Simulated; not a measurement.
# I(V) of Ag(100) / 3 layers LiF / Ag(100)

How much leaks through the barrier in Ag(100) / 3 layers LiF / Ag(100)?

Main program and level: unnamed code; plane-wave DFT, PBE+D3(BJ), PAW files; relaxation of a short slab with its lowest layers held; PAW set soft_1, in the first sound run; inputs show where later runs differ.

### Step 1. The starting structure

The cell holds 14 atoms: 8 Ag, 3 F and 3 Li. Its edges and angles: a = 2.889 Å, b = 2.889 Å, c = 37.025 Å, α = 90.0°, β = 90.0°, γ = 90.0°. It derives from LiF and Ag. Vacuum lies along c.

### Step 2. Relaxing the junction's middle

The distances at the junction aren't known in advance. A short slab of four layers a side finds them cheaply; its lowest layers are held. D3(BJ) dispersion is added in case the barrier binds weakly; it also acts between the metal's atoms, where it tends to overbind.

Input file input.yaml:

```yaml
crystal:
  lattice:
    - [2.8893797293, 0.0, 0.0]
    - [0.0, 2.8893797293, 0.0]
    - [0.0, 0.0, 37.0252868974]
  atoms:
    - { symbol: Ag, position: [0.5, 0.5, 0.1620514114] }
    - { symbol: Ag, position: [0.0, 0.0, 0.2172326179] }
    - { symbol: Ag, position: [0.5, 0.5, 0.2724138243] }
    - { symbol: Ag, position: [0.0, 0.0, 0.3275950308] }
    - { symbol: F, position: [0.0, 0.0, 0.4059198796] }
    - { symbol: Li, position: [0.5, 0.5, 0.4059198796] }
    - { symbol: F, position: [0.5, 0.5, 0.4594871471] }
    - { symbol: Li, position: [0.0, 0.0, 0.4594871471] }
    - { symbol: F, position: [0.0, 0.0, 0.5130544147] }
    - { symbol: Li, position: [0.5, 0.5, 0.5130544147] }
    - { symbol: Ag, position: [0.0, 0.0, 0.5913792635] }
    - { symbol: Ag, position: [0.5, 0.5, 0.64656047] }
    - { symbol: Ag, position: [0.0, 0.0, 0.7017416764] }
    - { symbol: Ag, position: [0.5, 0.5, 0.7569228829] }
kpoints:
  mp_grid: { grid: [9, 9, 1] }
hamiltonian:
  xc: pbe
  dispersion: d3bj
  pseudopotentials: { kind: paw, paw: { folder: soft_1 } }
scf:
  occupations: { method: fermi_dirac, width: 0.1 }
relax:
  f_tol: 0.03
  max_steps: 80
  constraints: [{ sites: [0, 1] }]
output:
  write_potential: true
  write_density: true
  volumetric_format: npy
```

On the command line:

```sh
$ dft run input.yaml --threads 4 --pin off --max-ram 15360MiB --backend cpu --events-out ev --progress --plain --runs-dir out
```

Numbers of over 12 decimals in the logs are rounded to 6 here.

The program printed:

```text
Warning: crystal.symmetry: narrowed to the stabiliser of the relax constraints — unitary ops 16 → 8; lowered at sites 0, 1, 12, 13 (the operations that carried what is held of a site onto what its image site leaves free; the constrained walk keeps no symmetry that its constraints do not admit)
Engine: dft, aarch64-unknown-linux-gnu
Pseudopotentials: kind: paw
Pseudopotential: Ag, paw, valence charge 19, recommended cutoff 420 eV (normal), soft_1/Ag.paw
Pseudopotential: F, paw, valence charge 7, recommended cutoff 420 eV (normal), soft_1/F.paw
Pseudopotential: Li, paw, valence charge 3, recommended cutoff 420 eV (normal), soft_1/Li.paw
Functional definition: PBE
  parameter kappa = 0.804
  parameter beta = 0.066725
  exchange = pbe_x(kappa = kappa, mu = beta*pi^2/3)
  correlation = pbe_c(beta = beta)
Crystal: 14 atoms, lattice volume = 309.106 Å³
Basis set: ecut = 420 eV, 6015 PW (Γ), exchange–correlation on 40×40×500 points (8 copies of the dense FFT grid, shifted against one another)
Bands: 110, of which v1, the nominal top of the filled ones, is band 91 counted from 1 (90 counted from 0)
Symmetry: 8 space group operations
k-points: 15 of 81
Non-local potential: Ag, projectors of the file, l = 0: 3, l = 1: 2, l = 2: 2, l = 3: 1
Non-local potential: F, projectors of the file, l = 0: 2, l = 1: 2, l = 2: 1
Non-local potential: Li, projectors of the file, l = 0: 3, l = 1: 2, l = 2: 1
PAW form: soft (Blöchl's): semilocal exchange-correlation on the pseudo side does not see the compensation charge
PAW one-centre angular grid: Ag, 590 points (default); XC on 64 Gauss nodes
PAW one-centre angular grid: F, 110 points (default); XC on 64 Gauss nodes
PAW one-centre angular grid: Li, 110 points (default); XC on 96 Gauss nodes
Initial density: superposition of atomic densities (neutral atoms: chi_scale 0, normalization atom)
Initial wavefunctions: pseudopotential atomic-orbital guess
Functional: x = pbe(κ = 0.804, μ = 0.219515), c = pbe(β = 0.066725)
SCF iter   1: F=—  HF=-63781.105581 eV  |F-HF|=—  |Δ(HF+E_count)|=         —  Δρ=6.61e-2  dr2=2.57e1  ethr=3.10e-3  ⟨swp⟩=7.3  Hψ=6742  notcnv=0  defer=27
preconditioner: auto → LDOS  [metal: Δε(μ)=0.060 eV  Ē_g=9.576 eV  σ=0.100 eV  W_gap=0.15  n_scr=88 (ndim 8)  ℏωp=21.7 eV  f_vac=0.328  D(μ)=2.55/eV (n_scr^D=14)  β→1.0]
SCF iter   2: F=—  HF=-63781.429559 eV  |F-HF|=—  |Δ(HF+E_count)|=   3.24e-1  Δρ=8.35e-2  dr2=1.70e1  ethr=3.10e-3  ⟨swp⟩=3.1  Hψ=4196  notcnv=0  defer=126
SCF iter   3: F=—  HF=-63776.282060 eV  |F-HF|=—  |Δ(HF+E_count)|=    5.15e0  Δρ=8.28e-3  dr2=4.58e-1  ethr=3.10e-3  ⟨swp⟩=2.5  Hψ=3531  notcnv=0  defer=135
SCF iter   4: F=—  HF=-63776.217549 eV  |F-HF|=—  |Δ(HF+E_count)|=   6.45e-2  Δρ=6.67e-3  dr2=1.19e-1  ethr=2.52e-4  ⟨swp⟩=2.1  Hψ=2982  notcnv=0  defer=138
SCF iter   5: F=—  HF=-63776.189137 eV  |F-HF|=—  |Δ(HF+E_count)|=   2.84e-2  Δρ=2.04e-3  dr2=1.25e-2  ethr=6.54e-5  ⟨swp⟩=2.3  Hψ=2470  notcnv=0  defer=138
SCF iter   6: F=—  HF=-63776.188326 eV  |F-HF|=—  |Δ(HF+E_count)|=   8.11e-4  Δρ=5.99e-4  dr2=1.31e-3  ethr=6.89e-6  ⟨swp⟩=2.3  Hψ=2689  notcnv=0  defer=136
SCF iter   7: F=—  HF=-63776.188751 eV  |F-HF|=—  |Δ(HF+E_count)|=   4.25e-4  Δρ=3.08e-4  dr2=4.73e-4  ethr=7.19e-7  ⟨swp⟩=2.1  Hψ=2626  notcnv=0  defer=136
SCF iter   8: F=—  HF=-63776.188769 eV  |F-HF|=—  |Δ(HF+E_count)|=   1.81e-5  Δρ=7.71e-5  dr2=6.42e-5  ethr=2.60e-7  ⟨swp⟩=2.0  Hψ=2367  notcnv=0  defer=142
SCF iter   9: F=-63776.188777 eV  HF=-63776.188780 eV  |F-HF|=3.05e-6  |Δ(HF+E_count)|=   1.05e-5  Δρ=3.96e-5  dr2=5.58e-6  ethr=1.24e-8  ⟨swp⟩=11.2  Hψ=14455  notcnv=0
SCF 1 converged in 9 iterations: F = -63776.188777 eV  dr2 = 5.58e-6
  greatest PAW one-centre occupation: 1.001 electrons in one spin orbital (limit 2), on the Ag atom at site 12 (counted from 0), in its partial waves of l = 0
relax step   1: F+E_penalty+E_count = -63776.18877665 eV  Δ(F+E_penalty+E_count) = +0.000e0 eV  max|allowed force component| = 1.964e-1 eV/Å  Δτ_max = 0.0000 Å  (9 SCF iters, dr2 threshold 2.25e-5 eV, accepted)
Initial density: handed on by an earlier stage of this run
Initial wavefunctions: those handed on with the density
iter 1 solved again at ethr=1.10e-4 eV; its pass at ethr=3.10e-3 eV (dr2=2.00e-1 eV) is discarded
SCF iter   1: F=—  HF=-63776.259180 eV  |F-HF|=—  |Δ(HF+E_count)|=         —  Δρ=6.12e-3  dr2=2.08e-1  ethr=1.10e-4  ⟨swp⟩=1.6  Hψ=6219  notcnv=0  defer=108
preconditioner: auto → LDOS  [metal: Δε(μ)=0.044 eV  Ē_g=11.017 eV  σ=0.100 eV  W_gap=0.11  n_scr=88 (ndim 8)  ℏωp=22.4 eV  f_vac=0.338  D(μ)=2.16/eV (n_scr^D=12)  β→1.0]
SCF iter   2: F=—  HF=-63776.243753 eV  |F-HF|=—  |Δ(HF+E_count)|=   1.54e-2  Δρ=5.58e-3  dr2=1.62e-1  ethr=1.10e-4  ⟨swp⟩=2.2  Hψ=2898  notcnv=0  defer=108
SCF iter   3: F=—  HF=-63776.208450 eV  |F-HF|=—  |Δ(HF+E_count)|=   3.53e-2  Δρ=1.42e-3  dr2=8.47e-3  ethr=8.92e-5  ⟨swp⟩=2.0  Hψ=2814  notcnv=0  defer=124
SCF iter   4: F=—  HF=-63776.207221 eV  |F-HF|=—  |Δ(HF+E_count)|=   1.23e-3  Δρ=6.33e-4  dr2=1.60e-3  ethr=4.65e-6  ⟨swp⟩=2.8  Hψ=2893  notcnv=0  defer=124
SCF iter   5: F=—  HF=-63776.206562 eV  |F-HF|=—  |Δ(HF+E_count)|=   6.58e-4  Δρ=2.11e-4  dr2=3.22e-4  ethr=8.82e-7  ⟨swp⟩=2.0  Hψ=2242  notcnv=0  defer=124
SCF iter   6: F=—  HF=-63776.206539 eV  |F-HF|=—  |Δ(HF+E_count)|=   2.32e-5  Δρ=6.49e-5  dr2=2.65e-5  ethr=1.77e-7  ⟨swp⟩=2.0  Hψ=2171  notcnv=0  defer=123
SCF iter   7: F=-63776.206536 eV  HF=-63776.206536 eV  |F-HF|=1.52e-7  |Δ(HF+E_count)|=   2.67e-6  Δρ=1.17e-5  dr2=9.96e-7  ethr=1.32e-9  ⟨swp⟩=9.3  Hψ=13142  notcnv=0
SCF 2 converged in 7 iterations: F = -63776.206536 eV  dr2 = 9.96e-7
relax step   2: F+E_penalty+E_count = -63776.20653623 eV  Δ(F+E_penalty+E_count) = -1.776e-2 eV  max|allowed force component| = 7.446e-2 eV/Å  Δτ_max = 0.1948 Å  (7 SCF iters, dr2 threshold 2.41e-6 eV, accepted)
SCF iter   1: F=—  HF=-63776.226646 eV  |F-HF|=—  |Δ(HF+E_count)|=         —  Δρ=3.04e-3  dr2=4.71e-2  ethr=2.88e-4  ⟨swp⟩=4.6  Hψ=3867  notcnv=0  defer=120
preconditioner: auto → LDOS  [metal: Δε(μ)=0.036 eV  Ē_g=11.063 eV  σ=0.100 eV  W_gap=0.09  n_scr=88 (ndim 8)  ℏωp=22.4 eV  f_vac=0.338  D(μ)=2.19/eV (n_scr^D=12)  β→1.0]
SCF iter   2: F=—  HF=-63776.222837 eV  |F-HF|=—  |Δ(HF+E_count)|=   3.81e-3  Δρ=2.63e-3  dr2=3.20e-2  ethr=2.59e-5  ⟨swp⟩=2.1  Hψ=3180  notcnv=0  defer=129
SCF iter   3: F=—  HF=-63776.215007 eV  |F-HF|=—  |Δ(HF+E_count)|=   7.83e-3  Δρ=8.31e-4  dr2=2.38e-3  ethr=1.76e-5  ⟨swp⟩=2.0  Hψ=2620  notcnv=0  defer=129
SCF iter   4: F=—  HF=-63776.214527 eV  |F-HF|=—  |Δ(HF+E_count)|=   4.80e-4  Δρ=2.55e-4  dr2=2.56e-4  ethr=1.31e-6  ⟨swp⟩=2.3  Hψ=2626  notcnv=0  defer=129
SCF iter   5: F=—  HF=-63776.214492 eV  |F-HF|=—  |Δ(HF+E_count)|=   3.53e-5  Δρ=5.31e-5  dr2=3.72e-5  ethr=1.40e-7  ⟨swp⟩=2.2  Hψ=2500  notcnv=0  defer=129
SCF iter   6: F=—  HF=-63776.213893 eV  |F-HF|=—  |Δ(HF+E_count)|=   5.99e-4  Δρ=2.13e-5  dr2=4.37e-6  ethr=2.04e-8  ⟨swp⟩=2.0  Hψ=2424  notcnv=0  defer=129
SCF iter   7: F=—  HF=-63776.213893 eV  |F-HF|=—  |Δ(HF+E_count)|=   1.26e-7  Δρ=7.63e-6  dr2=4.13e-7  ethr=2.40e-9  ⟨swp⟩=2.0  Hψ=2336  notcnv=0  defer=129
SCF iter   8: F=-63776.213893 eV  HF=-63776.213893 eV  |F-HF|=1.98e-8  |Δ(HF+E_count)|=   1.24e-7  Δρ=3.69e-6  dr2=4.67e-8  ethr=5.49e-11  ⟨swp⟩=9.5  Hψ=10579  notcnv=0
SCF 3 converged in 8 iterations: F = -63776.213893 eV  dr2 = 4.67e-8
  greatest PAW one-centre occupation: 1.001 electrons in one spin orbital (limit 2), on the Ag atom at site 11 (counted from 0), in its partial waves of l = 0
relax step   3: F+E_penalty+E_count = -63776.21389325 eV  Δ(F+E_penalty+E_count) = -7.357e-3 eV  max|allowed force component| = 2.948e-2 eV/Å  Δτ_max = 0.0806 Å  (8 SCF iters, accepted)
[...]
relax step   4: F+E_penalty+E_count = -63776.21762052 eV  Δ(F+E_penalty+E_count) = -3.727e-3 eV  max|allowed force component| = 4.137e-2 eV/Å  Δτ_max = 0.1205 Å  (9 SCF iters, accepted)
SCF iter   1: F=—  HF=-63776.225133 eV  |F-HF|=—  |Δ(HF+E_count)|=         —  Δρ=2.14e-3  dr2=2.49e-2  ethr=1.35e-4  ⟨swp⟩=4.1  Hψ=3617  notcnv=0  defer=127
preconditioner: auto → LDOS  [metal: Δε(μ)=0.025 eV  Ē_g=11.100 eV  σ=0.100 eV  W_gap=0.06  n_scr=88 (ndim 8)  ℏωp=22.4 eV  f_vac=0.342  D(μ)=2.27/eV (n_scr^D=12)  β→1.0]
SCF iter   2: F=—  HF=-63776.222895 eV  |F-HF|=—  |Δ(HF+E_count)|=   2.24e-3  Δρ=1.82e-3  dr2=1.60e-2  ethr=1.37e-5  ⟨swp⟩=2.1  Hψ=3087  notcnv=0  defer=132
SCF iter   3: F=—  HF=-63776.219226 eV  |F-HF|=—  |Δ(HF+E_count)|=   3.67e-3  Δρ=5.86e-4  dr2=1.32e-3  ethr=8.79e-6  ⟨swp⟩=2.0  Hψ=2629  notcnv=0  defer=132
SCF iter   4: F=—  HF=-63776.219001 eV  |F-HF|=—  |Δ(HF+E_count)|=   2.25e-4  Δρ=1.84e-4  dr2=1.74e-4  ethr=7.26e-7  ⟨swp⟩=2.1  Hψ=2809  notcnv=0  defer=132
SCF iter   5: F=—  HF=-63776.218970 eV  |F-HF|=—  |Δ(HF+E_count)|=   3.13e-5  Δρ=5.34e-5  dr2=3.09e-5  ethr=9.56e-8  ⟨swp⟩=2.1  Hψ=2586  notcnv=0  defer=132
SCF iter   6: F=—  HF=-63776.218371 eV  |F-HF|=—  |Δ(HF+E_count)|=   5.99e-4  Δρ=2.21e-5  dr2=2.58e-6  ethr=1.70e-8  ⟨swp⟩=2.0  Hψ=2416  notcnv=0  defer=131
SCF iter   7: F=—  HF=-63776.218371 eV  |F-HF|=—  |Δ(HF+E_count)|=   2.01e-7  Δρ=6.99e-6  dr2=1.98e-7  ethr=1.42e-9  ⟨swp⟩=2.7  Hψ=2368  notcnv=0  defer=131
SCF iter   8: F=-63776.218371 eV  HF=-63776.218371 eV  |F-HF|=9.48e-9  |Δ(HF+E_count)|=   1.06e-7  Δρ=2.41e-6  dr2=2.26e-8  ethr=5.49e-11  ⟨swp⟩=9.1  Hψ=10372  notcnv=0
SCF 5 converged in 8 iterations: F = -63776.218371 eV  dr2 = 2.26e-8
relax step   5: F+E_penalty+E_count = -63776.21837134 eV  Δ(F+E_penalty+E_count) = -7.508e-4 eV  max|allowed force component| = 2.758e-2 eV/Å  Δτ_max = 0.0463 Å  (8 SCF iters, accepted)
NSCF: frozen V_eff on 15 k-points
the band table was solved once a step of the walk had ended and its energy, with any forces and stress, was formed, with the checks that follow a solve (8522 applications of the Hamiltonian). They found nothing against the state; the energy, forces and stress were not computed again (output.eigenvalues in the input reference)
WARN: The output density's exchange-correlation potential varies sharply where the density is thin. Do not read a vacuum level from v_tot or v_xc, or from such a field of the output density. On a cell that repeats whose density bears no net charge and no dipole along the vacuum's axis use v_es (v_loc + v_h of the components); under efield.dipole_correction with no amplitude use v_es + v_field, which holds any externa [...]
SCF converged after 8 iterations
Free energy (F): -63776.218371 eV
Harris-Foulkes:  -63776.218371 eV  (|F-HF|=9.48e-9)
Internal energy: -63776.145335 eV  (E = F + TS)
E sigma→0 (E₀):  -63776.181853 eV
Entropy (-TS):   -0.073036 eV (-5.217 meV/atom)
Fermi energy:    6.882523 eV
--- Per-component energies (eV) ---
  E_band       = -3764.140083
  E_kinetic    = 4389.246880
  E_local      = -243085.286792  (includes V_loc(G=0)·N_el)
  E_nonlocal   = 458.106758
  E_hartree    = 120347.239782
  E_xc         = -1530.947810
  E_vxc        = -1941.911200  (∫ρ·V_xc dr)
  E_paw        = -32334.092756  (= ΣΔE_a)
  E_vpaw       = -4278.771127  (= ΣTr[D̂ρ^β])
  E_aug_tail   = 0.006038  (compensation charges beyond the density's cutoff)
  E_ewald      = 87984.364383
  E_disp       = -4.781820  (pairwise vdW)
  E_smearing   = -0.073036  (= −TS)
  E_closure    = 0.000000  (closes the sum)
  Σ components = -63776.218371   (vs F -63776.218371, Δ=0.00e0)
--- Forces (eV/Å), atoms counted from 1 ---
  atom   1  Ag    -0.00000000     0.00000000     0.01200556
  atom   2  Ag     0.00000000     0.00000000    -0.02157468
  atom   3  Ag     0.00000000     0.00000000     0.00838689
  atom   4  Ag    -0.00000000     0.00000000     0.00253119
  atom   5  F     -0.00000000     0.00000000     0.02757938
  atom   6  Li     0.00000000     0.00000000     0.00661099
  atom   7  F     -0.00000000     0.00000000    -0.00716687
  atom   8  Li    -0.00000000     0.00000000     0.00342528
  atom   9  F      0.00000000     0.00000000    -0.02647286
  atom  10  Li    -0.00000000     0.00000000    -0.00351409
  atom  11  Ag     0.00000000     0.00000000    -0.00636298
  atom  12  Ag    -0.00000000     0.00000000    -0.00359441
  atom  13  Ag    -0.00000000     0.00000000     0.00614182
  atom  14  Ag    -0.00000000     0.00000000     0.00202453
  max |Σ_I F_I| component: 1.97e-5 eV/Å
--- Band table (eV; the first three rows and the last of 15) ---
  k-point 0: bands = [... 87 lower, 3.9439, 3.9439, 3.9448, 3.9448, 4.3549, 4.3749, 6.8039, 6.8201, ... 15 higher]
  k-point 1: bands = [... 87 lower, 3.8022, 3.8036, 3.9741, 3.9750, 4.7934, 4.7998, 7.1495, 7.1570, ... 15 higher]
  k-point 2: bands = [... 87 lower, 3.8195, 3.8202, 3.9373, 3.9380, 5.5281, 5.5370, 7.9955, 8.0052, ... 15 higher]
  k-point 14: bands = [... 87 lower, 8.3792, 8.3822, 9.5209, 9.5242, 10.1124, 10.1147, 11.3911, 11.3939, ... 15 higher]
--- Relaxed structure (5 steps of the walk, 5 accepted, 0 SCFs on fresh bases) ---
  F+E_penalty+E_count = -63776.21837134 eV   max|allowed force component| = 2.758e-2 eV/Å
  atoms:
    - { symbol: Ag, position: [0.500000, 0.500000, 0.162051] }
    - { symbol: Ag, position: [0.0, 0.0, 0.217233] }
    - { symbol: Ag, position: [0.500000, 0.500000, 0.272698] }
    - { symbol: Ag, position: [0, 0.0, 0.327342] }
    - { symbol: F, position: [0, 0.0, 0.400578] }
    - { symbol: Li, position: [0.500000, 0.500000, 0.400873] }
    - { symbol: F, position: [0.500000, 0.500000, 0.454251] }
    - { symbol: Li, position: [0, 0.0, 0.454214] }
    - { symbol: F, position: [0, 0.0, 0.507885] }
    - { symbol: Li, position: [0.500000, 0.500000, 0.507549] }
    - { symbol: Ag, position: [0, 0.0, 0.581090] }
    - { symbol: Ag, position: [0.500000, 0.500000, 0.635703] }
    - { symbol: Ag, position: [0, 0.0, 0.691188] }
    - { symbol: Ag, position: [0.500000, 0.500000, 0.746247] }
```

The job ended after 70 s (4 threads of Arm Neoverse V2, shared host; peak memory 1.2 GiB).

Step by step:

| step | energy less that of the first step (eV) | largest force component (eV/Å) |
| --- | --- | --- |
| 1 | 0.0000 | 0.1964 |
| 2 | -0.0178 | 0.0745 |
| 3 | -0.0251 | 0.0295 |
| 4 | -0.0288 | 0.0414 |
| 5 | -0.0296 | 0.0276 |

The atoms that moved most (Å):

| atom | dx | dy | dz | length |
| --- | --- | --- | --- | --- |
| Ag12 | 0.000 | 0.000 | -0.402 | 0.402 |
| Ag14 | 0.000 | 0.000 | -0.395 | 0.395 |
| Ag13 | 0.000 | 0.000 | -0.391 | 0.391 |
| Ag11 | 0.000 | 0.000 | -0.381 | 0.381 |
| Li10 | 0.000 | 0.000 | -0.204 | 0.204 |
| F5 | 0.000 | 0.000 | -0.198 | 0.198 |
| Li8 | 0.000 | 0.000 | -0.195 | 0.195 |
| F7 | 0.000 | 0.000 | -0.194 | 0.194 |

Numbers from this step:

| Quantity | Value |
| --- | --- |
| free energy | -63776.2184 eV |
| energy at zero smearing | -63776.1819 eV |
| Fermi energy | 6.883 eV |

The largest force component on a free atom ends at 0.028 eV/Å, under the tolerance of 0.03, after 5 steps.

[end of part 1 of 2]

[Logs are printed without paths, hosts, clocks, repeated set-up lines and the standing remarks that a program may print on its own settings, such as how far it seeks lower states.]

[Hosts, paths, dates, database ids (printed as entryN), source tags and the programs' standing remarks are cut or masked in the printed files.]
